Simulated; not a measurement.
## How the conductance of TiC/AlN/NbN changes with thickness

Aim: the conductance of TiC/AlN/NbN junctions as the barrier thickens. The lower electrode is TiC rock salt(001), the upper one NbN rock salt(001); the barrier is AlN zinc blende(001) (Al and N faces). In the first transport cell, after relaxation, the nearest pair of electrode and barrier is C–Al at 2.53 Å, at a slant, at the lower face and Nb–N at 2.16 Å, at a slant, at the upper one. All share a net of side 3.087 Å, which strains the lower electrode by +0.8 %, the upper one by -1.2 % and the barrier by -0.8 %, against typed lattice constants near PBE's. The first steps treat the bulk electrodes alone.

Main program and level: unnamed code; PBE DFT, plane waves, PAW files, in the first sound run; inputs show where later runs differ.

## Step 1: Starting point

The structure is tetragonal, space group I4/mmm (No. 139). Conventional cell: a = 3.087 Å, b = 3.087 Å, c = 4.305 Å, α = 90.00°, β = 90.00°, γ = 90.00°. Nearest to C lie 6 Ti at 2.15 to 2.18 Å. Nearest to Ti lie 6 C at 2.15 to 2.18 Å. Farther neighbours are not listed.

## Step 2: The strained electrode, electrode TiC rock salt(001)

The electrode is held to the junction's net and relaxed along the normal; its spacing is used for the ideal lead layers.

The input, input.yaml:

```yaml
crystal:
  lattice:
    - [3.087, 0.0, 0.0]
    - [0.0, 3.087, 0.0]
    - [0.0, 0.0, 4.3050259131]
  atoms:
    - { symbol: C, position: [0.0, 0.0, 0.0] }
    - { symbol: Ti, position: [0.5, 0.5, 0.0] }
    - { symbol: C, position: [0.5, 0.5, 0.5] }
    - { symbol: Ti, position: [0.0, 0.0, 0.5] }
kpoints:
  mp_grid: { grid: [12, 12, 7] }
scf:
  occupations: { method: fermi_dirac, width: 0.1 }
  max_iter: 150
hamiltonian:
  xc: pbe
relax:
  f_tol: 0.01
  max_steps: 40
  cell: { fix: [a, b, angles] }
```

The run is started by

```
> dft run input.yaml --threads 4 --pin off --max-ram 10240MiB --backend cpu --events-out ev --progress --plain --runs-dir out
```

Numbers of over 12 decimals in the logs are rounded to 6 here.

The program printed:

```text
Engine: dft, aarch64-unknown-linux-gnu
Pseudopotentials: kind: paw
Pseudopotential: C, paw, valence charge 4, recommended cutoff 420 eV (normal), C.paw
Pseudopotential: Ti, paw, valence charge 12, recommended cutoff 420 eV (normal), Ti.paw
Functional definition: PBE
  parameter kappa = 0.804
  parameter beta = 0.066725
  exchange = pbe_x(kappa = kappa, mu = beta*pi^2/3)
  correlation = pbe_c(beta = beta)
Crystal: 4 atoms, lattice volume = 41.025 Å³
Basis set: ecut = 420 eV, 815 PW (Γ), exchange–correlation on 48×48×60 points (8 copies of the dense FFT grid, shifted against one another)
Bands: 20, of which v1, the nominal top of the filled ones, is band 16 counted from 1 (15 counted from 0)
Symmetry: 32 space group operations
Space group: I4/mmm (ITA 139), of the structure as read, at distance tolerance 3.4e-5 Å
k-points: 112 of 1008
Non-local potential: C, projectors of the file, l = 0: 2, l = 1: 2, l = 2: 1
Non-local potential: Ti, projectors of the file, l = 0: 3, l = 1: 2, l = 2: 3, l = 3: 1
PAW form: soft (Blöchl's): semilocal exchange-correlation on the pseudo side does not see the compensation charge
PAW one-centre angular grid: C, 110 points (default); XC on 64 Gauss nodes
PAW one-centre angular grid: Ti, 590 points (default); XC on 64 Gauss nodes
Initial density: superposition of atomic densities (neutral atoms: chi_scale 0, normalization atom), corrected by the library's trained network
Initial wavefunctions: pseudopotential atomic-orbital guess
Functional: x = pbe(κ = 0.804, μ = 0.219515), c = pbe(β = 0.066725)
SCF iter   1: F=—  HF=-5504.547777 eV  |F-HF|=—  |Δ(HF+E_count)|=         —  Δρ=3.74e-3  dr2=3.94e-3  ethr=1.77e-3  ⟨swp⟩=4.6  Hψ=8471  notcnv=0
preconditioner: auto → Kerker (q_TF=auto, 2.618 Å⁻¹)  [metal: Δε(μ)=0.006 eV  Ē_g=6.706 eV  σ=0.100 eV  W_gap=0.02  n_scr=14 (ndim 8)  ℏωp=23.2 eV  f_vac=0.000  D(μ)=0.57/eV (n_scr^D=2)]
SCF iter   2: F=—  HF=-5504.547056 eV  |F-HF|=—  |Δ(HF+E_count)|=   7.22e-4  Δρ=1.81e-3  dr2=6.52e-4  ethr=1.23e-5  ⟨swp⟩=1.7  Hψ=3414  notcnv=0
SCF iter   3: F=—  HF=-5504.547068 eV  |F-HF|=—  |Δ(HF+E_count)|=   1.21e-5  Δρ=5.31e-4  dr2=7.03e-5  ethr=2.04e-6  ⟨swp⟩=2.0  Hψ=2642  notcnv=0
SCF iter   4: F=—  HF=-5504.547042 eV  |F-HF|=—  |Δ(HF+E_count)|=   2.60e-5  Δρ=8.94e-5  dr2=2.18e-6  ethr=2.20e-7  ⟨swp⟩=2.5  Hψ=3105  notcnv=0
iter 5 did not close the SCF: its close was put off for the readings that it lacked (scf_convergence_deferred on its scf_iter line)
SCF iter   5: F=-5504.547042 eV  HF=-5504.547042 eV  |F-HF|=1.62e-8  |Δ(HF+E_count)|=   5.79e-7  Δρ=1.38e-5  dr2=4.37e-8  ethr=6.80e-9  ⟨swp⟩=2.4  Hψ=2860  notcnv=0
SCF iter   6: F=-5504.547042 eV  HF=-5504.547042 eV  |F-HF|=5.73e-10  |Δ(HF+E_count)|=   2.71e-8  Δρ=2.06e-6  dr2=7.06e-10  ethr=1.37e-10  ⟨swp⟩=2.0  Hψ=6869  notcnv=0
SCF 1 converged in 6 iterations: F = -5504.547042 eV  dr2 = 7.06e-10
  greatest PAW one-centre occupation: 0.999 electrons in one spin orbital (limit 2), on the Ti atom at site 3 (counted from 0), in its partial waves of l = 0
relax step   1: F+E_penalty+E_count = -5504.54704231 eV  Δ(F+E_penalty+E_count) = +0.000e0 eV  max|allowed force component| = 1.130e-29 eV/Å  Δτ_max = 0.0000 Å  P = -2.011 GPa  Ω = 41.025 Å³  fix = [a, b, alpha, beta, gamma]  reactions: a -3.777, b -3.777 GPa  (6 SCF iters, dr2 threshold 1.00e-7 eV, accepted)
Crystal: 4 atoms, lattice volume = 41.098 Å³
Initial density: handed on by an earlier stage of this run
Initial wavefunctions: those handed on with the density
iter 1 solved again at ethr=4.18e-7 eV; its pass at ethr=3.10e-3 eV (dr2=1.34e-4 eV) is discarded
SCF iter   1: F=—  HF=-5504.547458 eV  |F-HF|=—  |Δ(HF+E_count)|=         —  Δρ=5.78e-4  dr2=1.50e-4  ethr=4.18e-7  ⟨swp⟩=2.2  Hψ=12857  notcnv=0
preconditioner: auto → Kerker (q_TF=auto, 2.617 Å⁻¹)  [metal: Δε(μ)=0.005 eV  Ē_g=6.716 eV  σ=0.100 eV  W_gap=0.01  n_scr=14 (ndim 8)  ℏωp=23.2 eV  f_vac=0.000  D(μ)=0.56/eV (n_scr^D=2)]
SCF iter   2: F=—  HF=-5504.547407 eV  |F-HF|=—  |Δ(HF+E_count)|=   5.01e-5  Δρ=2.55e-4  dr2=2.64e-5  ethr=4.18e-7  ⟨swp⟩=2.0  Hψ=2707  notcnv=0
SCF iter   3: F=—  HF=-5504.547399 eV  |F-HF|=—  |Δ(HF+E_count)|=   8.61e-6  Δρ=6.97e-5  dr2=2.08e-6  ethr=8.26e-8  ⟨swp⟩=2.3  Hψ=2876  notcnv=0
iter 4 did not close the SCF: its close was put off for the readings that it lacked (scf_convergence_deferred on its scf_iter line)
SCF iter   4: F=-5504.547398 eV  HF=-5504.547398 eV  |F-HF|=1.68e-8  |Δ(HF+E_count)|=   6.31e-7  Δρ=1.64e-5  dr2=7.78e-8  ethr=6.49e-9  ⟨swp⟩=2.1  Hψ=2947  notcnv=0
iter 5 did not close the SCF: its close was put off for the readings that it lacked (scf_convergence_deferred on its scf_iter line)
SCF iter   5: F=-5504.547398 eV  HF=-5504.547398 eV  |F-HF|=1.19e-9  |Δ(HF+E_count)|=  6.08e-10  Δρ=4.25e-6  dr2=4.73e-9  ethr=2.43e-10  ⟨swp⟩=2.4  Hψ=3342  notcnv=0
SCF iter   6: F=-5504.547398 eV  HF=-5504.547398 eV  |F-HF|=1.73e-11  |Δ(HF+E_count)|=  4.67e-10  Δρ=4.95e-7  dr2=6.30e-11  ethr=1.48e-11  ⟨swp⟩=1.0  Hψ=6253  notcnv=0
SCF 2 converged in 6 iterations: F = -5504.547398 eV  dr2 = 6.30e-11
relax step   2: F+E_penalty+E_count = -5504.54739815 eV  Δ(F+E_penalty+E_count) = -3.558e-4 eV  max|allowed force component| = 3.599e-29 eV/Å  Δτ_max = 0.0000 Å  P = -2.467 GPa  Ω = 41.098 Å³  energy of the carried Pulay correction = -1.225e-4 eV  fix = [a, b, alpha, beta, gamma]  reactions: a -3.986, b -3.986 GPa  (6 SCF iters, dr2 threshold 4.00e-7 eV, accepted)
Crystal: 4 atoms, lattice volume = 41.142 Å³
iter 1 solved again at ethr=1.49e-7 eV; its pass at ethr=3.10e-3 eV (dr2=4.78e-5 eV) is discarded
SCF iter   1: F=—  HF=-5504.547437 eV  |F-HF|=—  |Δ(HF+E_count)|=         —  Δρ=3.46e-4  dr2=5.37e-5  ethr=1.49e-7  ⟨swp⟩=2.2  Hψ=12841  notcnv=0
preconditioner: auto → Kerker (q_TF=auto, 2.616 Å⁻¹)  [metal: Δε(μ)=0.009 eV  Ē_g=6.711 eV  σ=0.100 eV  W_gap=0.02  n_scr=14 (ndim 8)  ℏωp=23.2 eV  f_vac=0.000  D(μ)=0.56/eV (n_scr^D=2)]
SCF iter   2: F=—  HF=-5504.547408 eV  |F-HF|=—  |Δ(HF+E_count)|=   2.97e-5  Δρ=1.53e-4  dr2=9.57e-6  ethr=1.49e-7  ⟨swp⟩=2.1  Hψ=2731  notcnv=0
SCF iter   3: F=—  HF=-5504.547404 eV  |F-HF|=—  |Δ(HF+E_count)|=   3.11e-6  Δρ=4.13e-5  dr2=7.30e-7  ethr=2.99e-8  ⟨swp⟩=2.3  Hψ=2888  notcnv=0
iter 4 did not close the SCF: its close was put off for the readings that it lacked (scf_convergence_deferred on its scf_iter line)
SCF iter   4: F=-5504.547404 eV  HF=-5504.547404 eV  |F-HF|=5.75e-9  |Δ(HF+E_count)|=   2.21e-7  Δρ=9.73e-6  dr2=2.76e-8  ethr=2.28e-9  ⟨swp⟩=2.1  Hψ=2949  notcnv=0
iter 5 did not close the SCF: its close was put off for the readings that it lacked (scf_convergence_deferred on its scf_iter line)
SCF iter   5: F=-5504.547404 eV  HF=-5504.547404 eV  |F-HF|=4.49e-10  |Δ(HF+E_count)|=  2.28e-10  Δρ=2.55e-6  dr2=1.72e-9  ethr=8.62e-11  ⟨swp⟩=2.5  Hψ=3470  notcnv=0
SCF iter   6: F=-5504.547404 eV  HF=-5504.547404 eV  |F-HF|=6.37e-12  |Δ(HF+E_count)|=  1.64e-10  Δρ=3.00e-7  dr2=2.37e-11  ethr=5.37e-12  ⟨swp⟩=1.0  Hψ=6188  notcnv=0
SCF 3 converged in 6 iterations: F = -5504.547404 eV  dr2 = 2.37e-11
relax step   3: F+E_penalty+E_count = -5504.54740427 eV  Δ(F+E_penalty+E_count) = -6.114e-6 eV  max|allowed force component| = 9.713e-30 eV/Å  Δτ_max = 0.0000 Å  P = -2.738 GPa  Ω = 41.142 Å³  energy of the carried Pulay correction = -1.960e-4 eV  fix = [a, b, alpha, beta, gamma]  reactions: a -4.111, b -4.111 GPa  (6 SCF iters, dr2 threshold 4.00e-7 eV, accepted)
Initial wavefunctions: pseudopotential atomic-orbital guess (no wavefunctions were taken with the density)
iter 1 solved again at ethr=2.86e-9 eV; its pass at ethr=3.10e-3 eV (dr2=9.16e-7 eV) is discarded
SCF iter   1: F=—  HF=-5504.547601 eV  |F-HF|=—  |Δ(HF+E_count)|=         —  Δρ=1.18e-4  dr2=1.42e-7  ethr=2.86e-9  ⟨swp⟩=3.2  Hψ=15339  notcnv=0
preconditioner: auto → Kerker (q_TF=auto, 2.616 Å⁻¹)  [metal: Δε(μ)=0.010 eV  Ē_g=6.713 eV  σ=0.100 eV  W_gap=0.02  n_scr=14 (ndim 8)  ℏωp=23.2 eV  f_vac=0.000  D(μ)=0.56/eV (n_scr^D=2)]
SCF iter   2: F=—  HF=-5504.547596 eV  |F-HF|=—  |Δ(HF+E_count)|=   4.94e-6  Δρ=5.98e-5  dr2=3.32e-8  ethr=4.43e-10  ⟨swp⟩=2.0  Hψ=3999  notcnv=0
SCF iter   3: F=—  HF=-5504.547601 eV  |F-HF|=—  |Δ(HF+E_count)|=   4.78e-6  Δρ=6.48e-6  dr2=1.96e-9  ethr=1.04e-10  ⟨swp⟩=1.8  Hψ=2760  notcnv=0
SCF iter   4: F=—  HF=-5504.547601 eV  |F-HF|=—  |Δ(HF+E_count)|=   4.99e-8  Δρ=6.75e-7  dr2=7.99e-11  ethr=6.12e-12  ⟨swp⟩=2.2  Hψ=2906  notcnv=0
iter 5 did not close the SCF: its close was put off for the readings that it lacked (scf_convergence_deferred on its scf_iter line)
SCF iter   5: F=-5504.547601 eV  HF=-5504.547601 eV  |F-HF|=1.36e-11  |Δ(HF+E_count)|=  3.73e-11  Δρ=3.12e-7  dr2=1.20e-11  ethr=1.00e-12  ⟨swp⟩=1.0  Hψ=2240  notcnv=0
iter 6 did not close the SCF: its close was put off for the readings that it lacked (scf_convergence_deferred on its scf_iter line)
SCF iter   6: F=-5504.547601 eV  HF=-5504.547601 eV  |F-HF|=9.09e-13  |Δ(HF+E_count)|=  1.73e-11  Δρ=2.32e-8  dr2=1.48e-13  ethr=1.00e-12  ⟨swp⟩=1.0  Hψ=2240  notcnv=0
iter 7 did not close the SCF: its close was put off for the readings that it lacked (scf_convergence_deferred on its scf_iter line)
SCF iter   7: F=-5504.547601 eV  HF=-5504.547601 eV  |F-HF|=9.09e-13  |Δ(HF+E_count)|=    0.00e0  Δρ=5.85e-9  dr2=5.47e-15  ethr=1.00e-12  ⟨swp⟩=1.0  Hψ=2240  notcnv=0
iter 8 did not close the SCF: its close was put off for the readings that it lacked (scf_convergence_deferred on its scf_iter line)
SCF iter   8: F=-5504.547601 eV  HF=-5504.547601 eV  |F-HF|=1.82e-12  |Δ(HF+E_count)|=  1.82e-12  Δρ=1.62e-9  dr2=1.14e-15  ethr=1.00e-12  ⟨swp⟩=1.0  Hψ=2240  notcnv=0
SCF iter   9: F=-5504.547601 eV  HF=-5504.547601 eV  |F-HF|=0.00e0  |Δ(HF+E_count)|=  9.09e-13  Δρ=8.25e-10  dr2=2.12e-16  ethr=1.00e-12  ⟨swp⟩=1.0  Hψ=4928  notcnv=0
SCF 4 converged in 9 iterations: F = -5504.547601 eV  dr2 = 2.12e-16
relax step   4: F+E_penalty+E_count = -5504.54760117 eV  Δ(F+E_penalty+E_count) = -1.969e-4 eV  max|allowed force component| = 6.496e-30 eV/Å  Δτ_max = 0.0000 Å  P = -2.732 GPa  Ω = 41.142 Å³  fix = [a, b, alpha, beta, gamma]  reactions: a -4.107, b -4.107 GPa  stress off target by 1.92e-2 GPa on what of the cell is left free  SCF on the basis re-selected at this cell (its energy is not comparable with the rows above)  (9 SCF iters)
basis re-selected at this cell: Δ(F+E_penalty+E_count) = -1.969e-4 eV, ΔP = +0.006 GPa vs the last step (what re-selecting the basis moved, of the pressure what is left beyond the Pulay correction that the steps carried, after the strain that the cell walked since its last selection, with what the two solves' SCF thresholds leave and, on support functions, any second-order correction that the steps lacked; it is no m [...]
SCF converged after 9 iterations
Free energy (F): -5504.547601 eV
Harris-Foulkes:  -5504.547601 eV  (|F-HF|=0.00e0)
Internal energy: -5504.528656 eV  (E = F + TS)
E sigma→0 (E₀):  -5504.538129 eV
Entropy (-TS):   -0.018945 eV (-4.736 meV/atom)
Fermi energy:    14.477645 eV
--- Per-component energies (eV) ---
  E_band       = -228.742925
  E_kinetic    = 723.156379
  E_local      = -1565.950912  (includes V_loc(G=0)·N_el)
  E_nonlocal   = 63.825702
  E_hartree    = 634.015856
  E_xc         = -294.394587
  E_vxc        = -367.602110  (∫ρ·V_xc dr)
  E_paw        = -2290.307251  (= ΣΔE_a)
  E_vpaw       = -350.204013  (= ΣTr[D̂ρ^β])
  E_aug_tail   = 0.000317  (compensation charges beyond the density's cutoff)
  E_ewald      = -2774.874161
  E_smearing   = -0.018945  (= −TS)
  E_closure    = 0.000000  (closes the sum)
  Σ components = -5504.547601   (vs F -5504.547601, Δ=0.00e0)
--- Forces (eV/Å), atoms counted from 1 ---
  atom   1  C     -0.00000000     0.00000000     0.00000000
  atom   2  Ti     0.00000000    -0.00000000     0.00000000
  atom   3  C      0.00000000     0.00000000     0.00000000
  atom   4  Ti     0.00000000     0.00000000    -0.00000000
  max |Σ_I F_I| component: 5.57e-30 eV/Å
--- Stress (GPa, compression-positive) ---
       -4.107294      -0.000000       0.000000
       -0.000000      -4.107294       0.000000
        0.000000       0.000000       0.019200
  P = ⅓ Tr σ = -2.7318 GPa (-27.318 kbar)
--- Relaxed structure (3 steps of the walk, 3 accepted, 1 SCFs on fresh bases) ---
  F+E_penalty+E_count = -5504.54760117 eV   max|allowed force component| = 6.496e-30 eV/Å   (the final SCF, on the basis selected at the relaxed cell)
  cell:  # Å, volume = 41.1425 Å³
    - [3.087, 0, 0.0]
    - [0, 3.087, 0.0]
    - [0.0, 0.0, 4.317347]
  atoms:
    - { symbol: C, position: [0, 0, 0.0] }
    - { symbol: Ti, position: [0.5, 0.5, 0.0] }
    - { symbol: C, position: [0.5, 0.5, 0.5] }
    - { symbol: Ti, position: [0, 0, 0.5] }
```

The job ended after 5.3 s (4 threads of Arm Neoverse V1, shared host; peak memory 0.4 GiB; 20 s of CPU time).

Step by step:

```csv
step,energy less that of the first step (eV),largest force component (eV/Å),pressure (GPa),volume (Å³)
1,0.0000,0.0000,-2.01,41.03
2,-0.0004,0.0000,-2.47,41.10
3,-0.0004,0.0000,-2.74,41.14
4*,-0.0006,0.0000,-2.73,41.14
```

Relaxation steps marked * repeat the geometry before them on a plane-wave basis chosen anew for their cell, so energy and pressure can jump there.

Forces are held to the 32 operations that the run works with; a distortion that breaks them can't arise in this run.

```csv
"conventional cell, symmetrised",before,after,change
a (Å),3.087,3.087,+0.0 %
b (Å),3.087,3.087,+0.0 %
c (Å),4.305,4.317,+0.3 %
volume (Å³/atom),10.26,10.29,+0.3 %
```

The relaxed structure:

```xyz
4
Lattice="3.0870 0.0000 0.0000 0.0000 3.0870 0.0000 0.0000 0.0000 4.3173" Properties=species:S:1:pos:R:3 pbc="T T T"
C     0.0000    0.0000    0.0000
Ti    1.5435    1.5435    0.0000
C     1.5435    1.5435    2.1587
Ti    0.0000    0.0000    2.1587
```

Numbers from this step:

| Property | Result |
| --- | --- |
| free energy | -5504.5476 eV |
| Fermi energy | 14.48 eV |
| pressure | -2.732 GPa |

(Continued in part 2 of 6.)

[Logs are printed without paths, hosts, clocks, repeated set-up lines and the standing remarks that a program may print on its own settings, such as how far it seeks lower states.]

[Hosts, paths, dates, database ids (printed as entryN), source tags and the programs' standing remarks are cut or masked in the printed files.]
